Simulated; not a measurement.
Entries from a set of simulations; values are calculated unless marked as measured.

C (Fd-3m):N_C (0), core-level shifts. The cell holds 64 atoms: 63 C and 1 N. Cell: a = 7.063 Å, b = 7.063 Å, c = 7.063 Å, α = 90.0°, β = 90.0°, γ = 90.0°. It derives from C (space group Fd-3m). Nearest the centre at fractional (0.500, 0.500, 0.500): N57 at 0.20 Å, C61 at 1.52 Å, C16 at 1.52 Å, C38 at 1.53 Å, C23 at 1.76 Å, C58 at 2.47 Å, C60 at 2.47 Å, C27 at 2.47 Å. The calculation used plane-wave PAW DFT, LDA; core-level binding energies by total-energy differences with a full core hole, atom by atom, with cutoff 420 eV, 1×1×1 k-mesh, smearing width 0.01 eV, host energy dense -242.993 eV/atom, host miss at planned k 0.0928277 eV/atom, planned k 1x1x1 Gamma-centred, labelled C_a: 0, N_b: 56, C_c: 60, C_d: 22, C_e: 57, C_f: 31, distances C_a: 6.108, N_b: 0.201, C_c: 1.515, C_d: 1.759, C_e: 2.468, C_f: 2.912 Å, PAW set soft 2, cell from the host's, relaxed in a run of its own. The shift of C 1s on C23, 1.8 Å from the centre is -1.65 eV. The shift of C 1s on C61, 1.5 Å from the centre is +0.96 eV. The shift of C 1s on C58, 2.5 Å from the centre is +0.14 eV. The shift of C 1s on C32, 2.9 Å from the centre is -0.03 eV. It took 1 run, 45 s in all on 4 threads of Arm Neoverse V1, shared host (the runs of this entry). The largest shift is -1.65 eV, on C23: a lower binding energy, as for an atom that has gained charge or whose hole is screened by the defect's electrons. Total-energy differences hold the final-state screening. The far atom is only some ångströms off, so it stands for the bulk roughly; holes see their images. In doubt: the core-hole state may not be the lowest, which bears on core levels. The run is spin-polarised, with a total moment of 1.00 μB a cell (absolute 1.09). One k-point samples the zone, so gaps and level spacings can miss the band edges. Limits: sampling at the zone centre alone can move energies of charged and open-shell states by tenths of an eV or more in cells of this size; the images are only 7.1 Å apart; LDA makes the gap too small and tends to spread out bound carriers.

Core levels around Si_C in C (Fd-3m). The cell holds 64 atoms: 63 C and 1 Si. Cell: a = 7.120 Å, b = 7.120 Å, c = 7.120 Å, α = 90.0°, β = 90.0°, γ = 90.0°. It derives from C (space group Fd-3m). Nearest the centre at fractional (0.500, 0.500, 0.500): Si57 at 0.01 Å, C16 at 1.71 Å, C23 at 1.72 Å, C61 at 1.72 Å, C38 at 1.72 Å, C27 at 2.55 Å, C12 at 2.55 Å, C42 at 2.55 Å. The calculation used plane-wave PAW DFT, r2SCAN; core-level binding energies by total-energy differences with a full core hole, atom by atom, with cutoff 500 eV, 1×1×1 k-mesh, smearing width 0.01 eV, host energy dense -251.556 eV/atom, host miss at planned k 0.0976385 eV/atom, planned k 1x1x1 Gamma-centred, labelled C_a: 0, Si_b: 56, C_c: 15, C_d: 26, C_e: 28, C_f: 24, PAW set soft 2, cell from the host's, relaxed in a run of its own. The shift of C 1s on C16, 1.7 Å from the centre is -1.28 eV, the shift of C 1s on C25, 3.6 Å from the centre is +0.03 eV and the shift of C 1s on C27, 2.6 Å from the centre is +0.02 eV. The shift of C 1s on C29, 3.0 Å from the centre is +0.01 eV. It took 1 run, 3 min in all on 4 threads of Arm Neoverse V1, shared host (the runs of this entry). The largest shift is -1.28 eV, on C16: a lower binding energy, as for an atom that has gained charge or whose hole is screened by the defect's electrons. Total-energy differences hold the final-state screening. The far atom is only some ångströms off, so it stands for the bulk roughly; holes see their images. One k-point samples the zone, so gaps and level spacings can miss the band edges. Limits: sampling at the zone centre alone can move energies of charged and open-shell states by tenths of an eV or more in cells of this size; the images are only 7.1 Å apart; r2SCAN makes the gap too small and tends to spread out bound carriers.

[Hosts, paths, dates, database ids (printed as entryN), source tags and the programs' standing remarks are cut or masked in the printed files.]
